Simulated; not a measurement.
## Te on Al(100), hollow start, 2x2 cell: photoemission fingerprints: cost of one run

DFT, PBE, plane-wave PAW, default files, scalar-relativistic. The cell holds 21 atoms.

input.yaml

```yaml
crystal:
  lattice:
    - [5.713422792, 0.0, 0.0]
    - [0.0, 5.713422792, 0.0]
    - [0.0, 0.0, 24.83]
  atoms:
    - { symbol: Te, position: [0.253101099, 0.25, 0.697946033] }
    - { symbol: Al, position: [0.0, 0.0, 0.627466774] }
    - { symbol: Al, position: [0.5, 0.0, 0.627466774] }
[... 12 atom lines left out ...]
    - { symbol: Al, position: [0.25, 0.75, 0.383407169] }
    - { symbol: Al, position: [0.75, 0.75, 0.383407169] }
    - { symbol: Al, position: [0.0, 0.0, 0.302053967] }
    - { symbol: Al, position: [0.5, 0.0, 0.302053967] }
    - { symbol: Al, position: [0.0, 0.5, 0.302053967] }
    - { symbol: Al, position: [0.5, 0.5, 0.302053967] }
kpoints:
  mp_grid: { grid: [6, 6, 1] }
scf:
  occupations: { method: fermi_dirac, width: 0.05 }
  n_extra_bands: 16
hamiltonian:
  xc: pbe
  pseudopotentials: { kind: paw }
output:
  forces: true
  write_potential: true
  volumetric_format: []
efield:
  axis: 3
  dipole_correction: true
relax:
  f_tol: 0.03
  max_steps: 45
  constraints: [{ sites: [9, 10, 11, 12, 13, 14, 15, 16, 17, 18, 19, 20] }]
```

On the command line:

```sh
dft run input.yaml --threads 4 --pin off --max-ram 12288MiB --backend cpu --events-out ev --progress --plain --runs-dir out
```

The cutoff in use is 420 eV. For reference, a run of the same kind (5 atoms, 36 k-points, 20 bands and 3,697 plane waves; 12 SCF cycles) took 26 s and 0.49 GiB on the same hardware.

Q: Estimate wall time and peak memory on 4 threads of AMD EPYC (Zen 3), shared host.

A cutoff of 420 eV is a sphere of radius 10.5 Å⁻¹, so a cell of 811 Å³ holds about V·G³/6π² = 15,840 plane waves. At two electrons a band, the 76 electrons need 38 bands, and 16 more are carried. Symmetry cuts the 6×6×1 mesh from 36 to 16 points. The run has 16 k-points, 54 bands and 15,935 plane waves. Taking the work of a cycle as k-points × spins × bands × plane waves, that is 5.2 times the reference, or 2.2 min at the reference's 12 cycles. The run needed 26 SCF cycles over 5 ionic steps, which makes it about 4.9 min. One copy of the wavefunctions takes 0.21 GiB at 16 bytes a coefficient, against 0.04 GiB in the reference; grids, projectors and work arrays come on top. Measured: about 3.4 min, with a peak of 1.5 GiB. The run was quicker than this simple count says.

[Logs are printed without paths, hosts, clocks, repeated set-up lines and the standing remarks that a program may print on its own settings, such as how far it seeks lower states.]

[Hosts, paths, dates, database ids (printed as entryN), source tags and the programs' standing remarks are cut or masked in the printed files.]

[Maps of the electrostatic potential energy from the program leave out the sawtooth potential of an applied field or a dipole correction, so their vacuum need not be flat; work functions include it.]
